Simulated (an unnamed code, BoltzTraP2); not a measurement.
**Band extrema and thermoelectric coefficients of BaCaS2 (invented, CuAu-ordered zincblende type)**

Aim: where do the bands of BaCaS2 (invented, CuAu-ordered zincblende type) have their extrema, how heavy are electrons and holes, and what Seebeck coefficient follows?

Method: DFT PBE, scalar-relativistic, plane waves, PAW, in the unnamed code.

### 1. Set-up

Symmetry: P-4m2, No. 115, tetragonal system. The conventional cell has a = 4.825 Å, b = 4.825 Å, c = 6.824 Å, α = 90.00°, β = 90.00°, γ = 90.00°. Nearest to Ca lie 4 S at 2.95 Å. Nearest to Ba lie 4 S at 2.95 Å. Nearest to S lie 2 Ba at 2.95 Å and 2 Ca at 2.95 Å. Farther neighbours and most contacts between anions are not listed.

### 2. A first look on a coarse mesh

A cheap first run: it tells metal from semiconductor and sets the mesh and the occupations of what follows.

input.yaml reads:

```yaml
crystal:
  lattice:
    - [4.82549, 0.0, 0.0]
    - [0.0, 4.82549, 0.0]
    - [0.0, 0.0, 6.82428]
  atoms:
    - { symbol: Ca, position: [0.0, 0.0, 0.0] }
    - { symbol: Ba, position: [0.5, 0.5, 0.5] }
    - { symbol: S, position: [0.0, 0.5, 0.25] }
    - { symbol: S, position: [0.5, 0.0, 0.75] }
kpoints:
  mp_grid: { grid: [4, 4, 4] }
hamiltonian:
  xc: pbe
scf:
  occupations: { method: gaussian, width: 0.1 }
output:
  forces: true
  stress: true
  eigenvalues: true
```

Launch:

```console
$ dft run input.yaml --threads 2 --pin off --max-ram 5120MiB --backend cpu --events-out ev --progress --plain --runs-dir out
```

Numbers of over 12 decimals in the logs are rounded to 6 here.

Log:

```text
Engine: dft, x86_64-unknown-linux-gnu
Pseudopotentials: kind: paw
Pseudopotential: Ca, paw, valence charge 10, recommended cutoff 420 eV (normal), Ca.paw
Pseudopotential: Ba, paw, valence charge 10, recommended cutoff 420 eV (normal), Ba.paw
Pseudopotential: S, paw, valence charge 6, recommended cutoff 420 eV (normal), S.paw
Functional definition: PBE
  parameter kappa = 0.804
  parameter beta = 0.066725
  exchange = pbe_x(kappa = kappa, mu = beta*pi^2/3)
  correlation = pbe_c(beta = beta)
Crystal: 4 atoms, lattice volume = 158.906 Å³
Basis set: ecut = 420 eV, 3059 PW (Γ), exchange–correlation on 72×72×96 points (8 copies of the dense FFT grid, shifted against one another)
Bands: 20, of which v1, the nominal top of the filled ones, is band 16 counted from 1 (15 counted from 0)
Symmetry: 8 space group operations
Space group: P-4m2 (ITA 115), of the structure as read, at distance tolerance 5.4e-5 Å
k-points: 18 of 64 (time reversal used)
Non-local potential: Ca, projectors of the file, l = 0: 3, l = 1: 2, l = 2: 2
Non-local potential: Ba, projectors of the file, l = 0: 3, l = 1: 2, l = 2: 2, l = 3: 2
Non-local potential: S, projectors of the file, l = 0: 2, l = 1: 2, l = 2: 2
PAW form: soft (Blöchl's): semilocal exchange-correlation on the pseudo side does not see the compensation charge
PAW one-centre angular grid: Ca, 110 points (default); XC on 64 Gauss nodes
PAW one-centre angular grid: Ba, 194 points (default); XC on 64 Gauss nodes
PAW one-centre angular grid: S, 110 points (default); XC on 64 Gauss nodes
Initial density: superposition of atomic densities (neutral atoms: chi_scale 0, normalization atom), corrected by the library's trained network
Initial wavefunctions: pseudopotential atomic-orbital guess
Functional: x = pbe(κ = 0.804, μ = 0.219515), c = pbe(β = 0.066725)
SCF iter   1: F=—  HF=-9577.706579 eV  |F-HF|=—  |Δ(HF+E_count)|=         —  Δρ=2.10e-3  dr2=2.14e-2  ethr=1.77e-3  ⟨swp⟩=9.4  Hψ=2367  notcnv=0
preconditioner: auto → Resta (q_TF=auto, 2.089 Å⁻¹)  ε∞=3.2  [insulator: Δε(μ)=2.478 eV  Ē_g=9.336 eV  σ=0.100 eV  W_gap=1.00  n_scr=28 (ndim 8)  ℏωp=13.8 eV  f_vac=0.086  D(μ)=0.00/eV (n_scr^D=0)  ε∞_Penn≈3.2]
SCF iter   2: F=—  HF=-9577.705861 eV  |F-HF|=—  |Δ(HF+E_count)|=   7.18e-4  Δρ=7.99e-4  dr2=2.52e-3  ethr=6.70e-5  ⟨swp⟩=2.1  Hψ=634  notcnv=0
SCF iter   3: F=—  HF=-9577.707787 eV  |F-HF|=—  |Δ(HF+E_count)|=   1.93e-3  Δρ=4.29e-4  dr2=7.24e-4  ethr=7.87e-6  ⟨swp⟩=2.6  Hψ=484  notcnv=0
SCF iter   4: F=—  HF=-9577.709122 eV  |F-HF|=—  |Δ(HF+E_count)|=   1.33e-3  Δρ=1.02e-4  dr2=3.42e-5  ethr=2.26e-6  ⟨swp⟩=2.3  Hψ=541  notcnv=0
SCF iter   5: F=—  HF=-9577.709415 eV  |F-HF|=—  |Δ(HF+E_count)|=   2.93e-4  Δρ=2.92e-5  dr2=2.94e-6  ethr=1.07e-7  ⟨swp⟩=2.0  Hψ=558  notcnv=0
SCF iter   6: F=-9577.709426 eV  HF=-9577.709425 eV  |F-HF|=2.88e-7  |Δ(HF+E_count)|=   1.06e-5  Δρ=5.97e-6  dr2=9.55e-8  ethr=3.13e-10  ⟨swp⟩=7.0  Hψ=2322  notcnv=0
SCF 1 converged in 6 iterations: F = -9577.709426 eV  dr2 = 9.55e-8
  greatest PAW one-centre occupation: 0.995 electrons in one spin orbital (limit 2), on the Ca atom at site 0 (counted from 0), in its partial waves of l = 0
SCF converged after 6 iterations
Free energy (F): -9577.709426 eV
Harris-Foulkes:  -9577.709425 eV  (|F-HF|=2.88e-7)
Internal energy: -9577.709426 eV  (E = F + TS)
E sigma→0 (E₀):  -9577.709426 eV
Fermi energy:    4.001361 eV
--- Per-component energies (eV) ---
  E_band       = -287.904288
  E_kinetic    = 658.533705
  E_local      = -1687.888385  (includes V_loc(G=0)·N_el)
  E_nonlocal   = 176.894629
  E_hartree    = 578.587421
  E_xc         = -500.395102
  E_vxc        = -482.562000  (∫ρ·V_xc dr)
  E_paw        = -7284.674764  (= ΣΔE_a)
  E_vpaw       = -110.059400  (= ΣTr[D̂ρ^β])
  E_aug_tail   = -0.000005  (compensation charges beyond the density's cutoff)
  E_ewald      = -1518.766924
  E_smearing   = -0.000000  (= −TS)
  E_closure    = -0.000000  (closes the sum)
  Σ components = -9577.709426   (vs F -9577.709426, Δ=0.00e0)
--- Forces (eV/Å), atoms counted from 1 ---
  atom   1  Ca    -0.00000000    -0.00000000     0.00000000
  atom   2  Ba    -0.00000000     0.00000000     0.00000000
  atom   3  S      0.00000000     0.00000000    -1.15514238
  atom   4  S      0.00000000    -0.00000000     1.15514238
  max |Σ_I F_I| component: 2.22e-16 eV/Å
--- Stress (GPa, compression-positive) ---
       -1.323331       0.000000       0.000000
        0.000000      -1.323331      -0.000000
        0.000000      -0.000000      -1.335234
  P = ⅓ Tr σ = -1.3273 GPa (-13.273 kbar)
--- Band table (eV; the first three rows and the last of 18) ---
  k-point 0: bands = [... 12 lower, 1.9580, 1.9580, 2.4062, 2.4062, 5.2354, 5.9808, 7.1334, 7.4198]
  k-point 1: bands = [... 12 lower, 1.9552, 1.9552, 2.3979, 2.3979, 5.6945, 6.0735, 7.1232, 7.4759]
  k-point 2: bands = [... 12 lower, 1.9523, 1.9523, 2.3897, 2.3897, 6.3743, 6.3920, 6.8945, 7.0996]
  k-point 17: bands = [... 12 lower, 2.0541, 2.2876, 2.3988, 2.3988, 6.0175, 6.0175, 6.9422, 6.9901]
```

The job ended after 6.3 s (2 threads of Intel Xeon Platinum 8259CL at 2.50GHz (Skylake/Cascade Lake), shared host; peak memory 0.42 GiB; 5.2 s of CPU time).

Reading the cycles: dr2 is the Hartree energy of the density residual (eV), the measure of convergence; HF is the Harris–Foulkes estimate of the energy, which meets the free energy F at convergence.

A gap read on the k-mesh alone can miss the band edges.

This step gave:

| Item | Value |
| --- | --- |
| free energy | -9577.7094 eV |
| pressure | -1.327 GPa |
| energy per atom | -2394.4274 eV |
| volume per atom | 39.73 Å³ |
| VBM k | -0.5, -0.5, 0 |
| CBM k | 0, 0, 0 |
| gap on the ground-state mesh | 2.468 eV |
| direct gap on the ground-state mesh | 2.829 eV |

Force by atom:

| atom | x (eV/Å) | y (eV/Å) | z (eV/Å) | size |
| --- | --- | --- | --- | --- |
| Ca1 | 0.00 | 0.00 | 0.00 | 0.00 |
| Ba2 | 0.00 | 0.00 | 0.00 | 0.00 |
| S3 | 0.00 | 0.00 | -1.16 | 1.16 |
| S4 | 0.00 | 0.00 | 1.16 | 1.16 |

The cell starts stretched (-1.3 GPa), and the mesh shows a gap of 2.47 eV.

### 3. Rough relaxation

The start is far from rest, so a rough relaxation on the coarse mesh comes first.

input.yaml: that of step 2 with these lines changed.

```diff
@@ -20 +20,6 @@
   eigenvalues: true
+relax:
+  adjacent_minimum: "off"
+  f_tol: 0.05
+  max_steps: 80
+  cell: { stress_tol: 0.5 }
```

Log:

```text
[...]
Crystal: 4 atoms, lattice volume = 158.906 Å³
Basis set: ecut = 420 eV, 3059 PW (Γ), exchange–correlation on 72×72×96 points (8 copies of the dense FFT grid, shifted against one another)
Bands: 20, of which v1, the nominal top of the filled ones, is band 16 counted from 1 (15 counted from 0)
Symmetry: 8 space group operations
[...]
k-points: 18 of 64 (time reversal used)
[...]
SCF iter   1: F=—  HF=-9577.706579 eV  |F-HF|=—  |Δ(HF+E_count)|=         —  Δρ=2.10e-3  dr2=2.14e-2  ethr=1.77e-3  ⟨swp⟩=9.4  Hψ=2367  notcnv=0
[...]
SCF iter   6: F=-9577.709426 eV  HF=-9577.709425 eV  |F-HF|=2.88e-7  |Δ(HF+E_count)|=   1.06e-5  Δρ=5.97e-6  dr2=9.55e-8  ethr=3.13e-10  ⟨swp⟩=7.0  Hψ=2322  notcnv=0
SCF 1 converged in 6 iterations: F = -9577.709426 eV  dr2 = 9.55e-8
[...]
relax step   1: F+E_penalty+E_count = -9577.70942566 eV  Δ(F+E_penalty+E_count) = +0.000e0 eV  max|allowed force component| = 1.155e0 eV/Å  Δτ_max = 0.0000 Å  P = -1.327 GPa  Ω = 158.906 Å³  (6 SCF iters, dr2 threshold 1.00e-7 eV, accepted)
Crystal: 4 atoms, lattice volume = 154.945 Å³
Basis set: ecut = 420 eV, 2983 PW (Γ), exchange–correlation on 72×72×96 points (8 copies of the dense FFT grid, shifted against one another)
[...]
iter 1 solved again at ethr=3.50e-4 eV; its pass at ethr=3.10e-3 eV (dr2=1.12e-1 eV) is discarded
[...]
SCF iter   7: F=-9577.997895 eV  HF=-9577.997895 eV  |F-HF|=6.11e-8  |Δ(HF+E_count)|=   1.67e-6  Δρ=2.73e-6  dr2=2.09e-8  ethr=1.25e-9  ⟨swp⟩=9.1  Hψ=1898  notcnv=0
SCF 2 converged in 7 iterations: F = -9577.997895 eV  dr2 = 2.09e-8
relax step   2: F+E_penalty+E_count = -9577.99789484 eV  Δ(F+E_penalty+E_count) = -2.885e-1 eV  max|allowed force component| = 1.416e-1 eV/Å  Δτ_max = 0.1950 Å  P = -1.370 GPa  Ω = 154.945 Å³  energy of the carried Pulay correction = +5.861e-5 eV  (7 SCF iters, dr2 threshold 4.00e-7 eV, accepted)
Crystal: 4 atoms, lattice volume = 148.570 Å³
Basis set: ecut = 420 eV, 2887 PW (Γ), exchange–correlation on 72×72×96 points (8 copies of the dense FFT grid, shifted against one another)
[...]
SCF iter   6: F=-9578.033512 eV  HF=-9578.033512 eV  |F-HF|=2.15e-7  |Δ(HF+E_count)|=   2.57e-6  Δρ=6.14e-6  dr2=1.24e-7  ethr=1.25e-9  ⟨swp⟩=8.1  Hψ=1889  notcnv=0
SCF 3 converged in 6 iterations: F = -9578.033512 eV  dr2 = 1.24e-7
relax step   3: F+E_penalty+E_count = -9578.03351184 eV  Δ(F+E_penalty+E_count) = -3.562e-2 eV  max|allowed force component| = 7.390e-2 eV/Å  Δτ_max = 0.0440 Å  P = -0.213 GPa  Ω = 148.570 Å³  energy of the carried Pulay correction = +1.561e-4 eV  (6 SCF iters, dr2 threshold 4.00e-7 eV, accepted)
[...]
relax step   4: F+E_penalty+E_count = -9578.03522697 eV  Δ(F+E_penalty+E_count) = -1.715e-3 eV  max|allowed force component| = 2.297e-3 eV/Å  Δτ_max = 0.0100 Å  P = -0.005 GPa  Ω = 147.698 Å³  energy of the carried Pulay correction = +1.698e-4 eV  (5 SCF iters, dr2 threshold 3.41e-7 eV, accepted)
Basis set: ecut = 420 eV, 2887 PW (Γ), exchange–correlation on 64×64×90 points (8 copies of the dense FFT grid, shifted against one another)
[...]
SCF iter   1: F=—  HF=-9578.034998 eV  |F-HF|=—  |Δ(HF+E_count)|=         —  Δρ=3.35e-5  dr2=2.86e-7  ethr=6.65e-7  ⟨swp⟩=3.3  Hψ=3360  notcnv=0
eigensolver tolerance schedule: the retry pair's looser diagonalisation over-reported the residual by 742.26 of it (diagonalisation noise at 0.19 of the residual, at the tolerance the schedule requests for it); recorded, not acted on — ethr = c·dr2/N_el stays at c = 1.0e-1
[...]
SCF iter   2: F=—  HF=-9578.035072 eV  |F-HF|=—  |Δ(HF+E_count)|=   7.41e-5  Δρ=1.70e-5  dr2=6.71e-8  ethr=8.94e-10  ⟨swp⟩=2.0  Hψ=648  notcnv=0
[...]
SCF iter   4: F=-9578.035072 eV  HF=-9578.035072 eV  |F-HF|=2.79e-9  |Δ(HF+E_count)|=   1.15e-8  Δρ=6.38e-7  dr2=1.04e-9  ethr=1.25e-11  ⟨swp⟩=5.7  Hψ=1461  notcnv=0
SCF 5 converged in 4 iterations: F = -9578.035072 eV  dr2 = 1.04e-9
relax step   5: F+E_penalty+E_count = -9578.03507242 eV  Δ(F+E_penalty+E_count) = +1.545e-4 eV  max|allowed force component| = 2.343e-3 eV/Å  Δτ_max = 0.0000 Å  P = -0.005 GPa  Ω = 147.698 Å³  stress off target by 6.23e-2 GPa  SCF on the basis re-selected at this cell (its energy is not comparable with the rows above)  (4 SCF iters)
basis re-selected at this cell: Δ(F+E_penalty+E_count) = +1.545e-4 eV, ΔP = -0.000 GPa vs the last step (what re-selecting the basis moved, of the pressure what is left beyond the Pulay correction that the steps carried, after the strain that the cell walked since its last selection, with what the two solves' SCF thresholds leave and, on support functions, any second-order correction that the steps lacked; it is no measure of the basis error at this ecutwfc). The dense FFT grid was sized anew with the basis: this SCF ran on 32×32×45 points, the steps before it on 36×36×48, so part of this shift can come from that change (see relax.cell in the input reference). [rest of the remark cut]
SCF converged after 4 iterations
Free energy (F): -9578.035072 eV
[...]
Internal energy: -9578.035072 eV  (E = F + TS)
E sigma→0 (E₀):  -9578.035072 eV
Fermi energy:    4.628287 eV
[...]
--- Forces (eV/Å), atoms counted from 1 ---
  atom   1  Ca     0.00000000    -0.00000000     0.00000000
  atom   2  Ba     0.00000000    -0.00000000     0.00000000
  atom   3  S     -0.00000000    -0.00000000     0.00234340
  atom   4  S     -0.00000000     0.00000000    -0.00234340
  max |Σ_I F_I| component: 1.60e-16 eV/Å
--- Stress (GPa, compression-positive) ---
        0.023518       0.000000       0.000000
        0.000000       0.023518      -0.000000
        0.000000      -0.000000      -0.062342
  P = ⅓ Tr σ = -0.0051 GPa (-0.051 kbar)
--- Band table (eV; the first three rows and the last of 18) ---
  k-point 0: bands = [... 12 lower, 2.4441, 2.5021, 2.8735, 2.8735, 5.8649, 6.4539, 7.8504, 8.3055]
  k-point 1: bands = [... 12 lower, 2.4293, 2.4293, 2.8778, 2.8778, 6.3104, 6.6331, 7.6767, 8.4076]
  k-point 2: bands = [... 12 lower, 2.4150, 2.4150, 2.8817, 2.8817, 6.8928, 7.0455, 7.2661, 8.5174]
  k-point 17: bands = [... 12 lower, 2.5770, 2.6556, 2.9002, 2.9002, 6.6099, 6.6099, 7.0561, 8.3157]
--- Relaxed structure (4 steps of the walk, 4 accepted, 1 SCFs on fresh bases) ---
  F+E_penalty+E_count = -9578.03507242 eV   max|allowed force component| = 2.343e-3 eV/Å   (the final SCF, on the basis selected at the relaxed cell)
  cell:  # Å, volume = 147.6985 Å³
    - [4.711405, 0, -6.155268859408808e-18]
    - [0.0, 4.711405, 0]
    - [-8.704873115867273e-18, 0, 6.653883]
  atoms:
    - { symbol: Ca, position: [0, 0, 0] }
    - { symbol: Ba, position: [0.5, 0.5, 0.500000] }
    - { symbol: S, position: [1.317016585928643e-18, 0.5, 0.216447] }
    - { symbol: S, position: [0.5, 0, 0.783553] }
```

Elapsed: 16 s, on 2 threads; peak memory 0.46 GiB.

The steps of the relaxation:

```
step  energy less that of the first step (eV)  largest force component (eV/Å)  pressure (GPa)  volume (Å³)
   1                                   0.0000                          1.1551           -1.33       158.91
   2                                  -0.2885                          0.1416           -1.37       154.94
   3                                  -0.3241                          0.0739           -0.21       148.57
   4                                  -0.3258                          0.0023            0.00       147.70
  5*                                  -0.3256                          0.0023           -0.01       147.70
```

Relaxation steps marked * repeat the geometry before them on a plane-wave basis chosen anew for their cell, so energy and pressure can jump there.

Forces are held to the 8 operations that the run works with; a distortion that breaks them can't arise in this run.

```csv
"conventional cell, symmetrised",before,after,change
a (Å),4.825,4.711,-2.4 %
b (Å),4.825,4.711,-2.4 %
c (Å),6.824,6.654,-2.5 %
volume (Å³/atom),39.73,36.92,-7.1 %
```

The atoms that moved most (Å, as changes of fractional coordinates times the final cell):

```
atom     dx     dy      dz  length
  S3  0.000  0.000  -0.223   0.223
  S4  0.000  0.000   0.223   0.223
```

The relaxed structure:

```xyz
4
Lattice="4.7114 0.0000 0.0000 0.0000 4.7114 0.0000 0.0000 0.0000 6.6539" Properties=species:S:1:pos:R:3 pbc="T T T"
Ca    0.0000    0.0000    0.0000
Ba    2.3557    2.3557    3.3269
S     0.0000    2.3557    1.4402
S     2.3557    0.0000    5.2137
```

This step gave:

```yaml
free_energy: -9578.0351 eV
pressure: -0.005102 GPa
energy_per_atom: -2394.5088 eV
volume_per_atom: 36.92 Å³
gap_on_the_ground_state_mesh: 2.473 eV
direct_gap_on_the_ground_state_mesh: 2.991 eV
```

The relaxation ends with a largest force component of 0.0023 eV/Å and a pressure of -0.01 GPa.

[end of part 1 of 4]

[Launcher and loader lines and one remark on files are left out of these logs.]

[Logs are printed without paths, hosts, clocks, repeated set-up lines and the standing remarks that a program may print on its own settings, such as how far it seeks lower states.]

[Hosts, paths, dates, database ids (printed as entryN), source tags and the programs' standing remarks are cut or masked in the printed files.]
